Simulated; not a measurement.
Entries from a set of simulations; values are calculated unless marked as measured.

```cif
data_mg6crfe
_symmetry_space_group_name_H-M 'Amm2'
_symmetry_Int_Tables_number 38
_cell_length_a 4.7388
_cell_length_b 5.9466
_cell_length_c 10.7412
_cell_angle_alpha 90.000
_cell_angle_beta 90.000
_cell_angle_gamma 90.000
_cell_volume 302.68
loop_
_atom_site_label
_atom_site_type_symbol
_atom_site_symmetry_multiplicity
_atom_site_Wyckoff_symbol
_atom_site_fract_x
_atom_site_fract_y
_atom_site_fract_z
_atom_site_occupancy
Fe1 Fe 2 a 0.00000 0.50000 0.30851 1
Cr1 Cr 2 b 0.50000 0.50000 0.18987 1
Mg1 Mg 2 b 0.50000 0.00000 0.16956 1
Mg2 Mg 4 e 0.50000 0.25958 0.41977 1
Mg3 Mg 2 a 0.00000 0.00000 0.32969 1
Mg4 Mg 4 d 0.00000 0.74275 0.08257 1
_calc_subject 'A hypothetical structure for Mg6CrFe'
_calc_method 'DFT, PBEsol, plane-wave PAW, files of the set soft_1, scalar-relativistic, ferromagnetic start, cell and ions relaxed at zero pressure; PAW set soft_1'
_calc_program 'unnamed code'
_calc_settings 'cutoff 420 eV, 6×5×5 k-mesh, Fermi-Dirac occupations, smearing width 0.05 eV, collinear spin, PAW set soft 1, starting moments 3 3 0 0 0 0 0 0 μB'
_calc_cost '1 run, 75 s in all on 4 threads of INTEL XEON PLATINUM 8581C at 2.30GHz (Emerald Rapids), shared host (the runs of this entry)'
_calc_notes 'The run is spin-polarised, with a total moment of 0.91 μB a cell (absolute 6.87). The program’s warnings: seeded moment not kept.'
_calc_space_group_relaxed 'Amm2'
_calc_conventional_cell 'a = 4.739, b = 5.947, c = 10.741 Å; α = 90.0°, β = 90.0°, γ = 90.0°'
_calc_volume_per_atom '18.92 Å³ (guess 19.41)'
_calc_total_moment '0.91 μB in the cell of 8 atoms'
```

```cif
data_al2tl
_symmetry_space_group_name_H-M 'Cmmm'
_symmetry_Int_Tables_number 65
_cell_length_a 4.0146
_cell_length_b 17.3475
_cell_length_c 4.0368
_cell_angle_alpha 90.000
_cell_angle_beta 90.000
_cell_angle_gamma 90.000
_cell_volume 281.14
loop_
_atom_site_label
_atom_site_type_symbol
_atom_site_symmetry_multiplicity
_atom_site_Wyckoff_symbol
_atom_site_fract_x
_atom_site_fract_y
_atom_site_fract_z
_atom_site_occupancy
Tl1 Tl 4 i 0.00000 0.66957 0.00000 1
Al1 Al 2 a 0.00000 0.00000 0.00000 1
Al2 Al 2 c 0.50000 0.00000 0.50000 1
Al3 Al 4 j 0.00000 0.89355 0.50000 1
_calc_subject 'Al2Tl: relaxing a made-up structure'
_calc_method 'DFT, r2SCAN, plane-wave PAW, files of the set soft_1, scalar-relativistic, no spin, cell and ions relaxed at zero pressure; PAW set soft_1'
_calc_program 'unnamed code'
_calc_settings 'cutoff 500 eV, 7×7×6 k-mesh, Fermi-Dirac occupations, smearing width 0.05 eV, PAW set soft 1'
_calc_cost '1 run, 65 s in all on 4 threads of INTEL XEON PLATINUM 8581C at 2.30GHz (Emerald Rapids), shared host (the runs of this entry)'
_calc_notes 'Spin-orbit coupling is left out, which can matter for elements this heavy.'
_calc_space_group_relaxed 'Cmmm'
_calc_conventional_cell 'a = 4.015, b = 17.348, c = 4.037 Å; α = 90.0°, β = 90.0°, γ = 90.0°'
_calc_volume_per_atom '23.43 Å³ (guess 20.83)'
```

[Logs are printed without paths, hosts, clocks, repeated set-up lines and the standing remarks that a program may print on its own settings, such as how far it seeks lower states.]

[Hosts, paths, dates, database ids (printed as entryN), source tags and the programs' standing remarks are cut or masked in the printed files.]
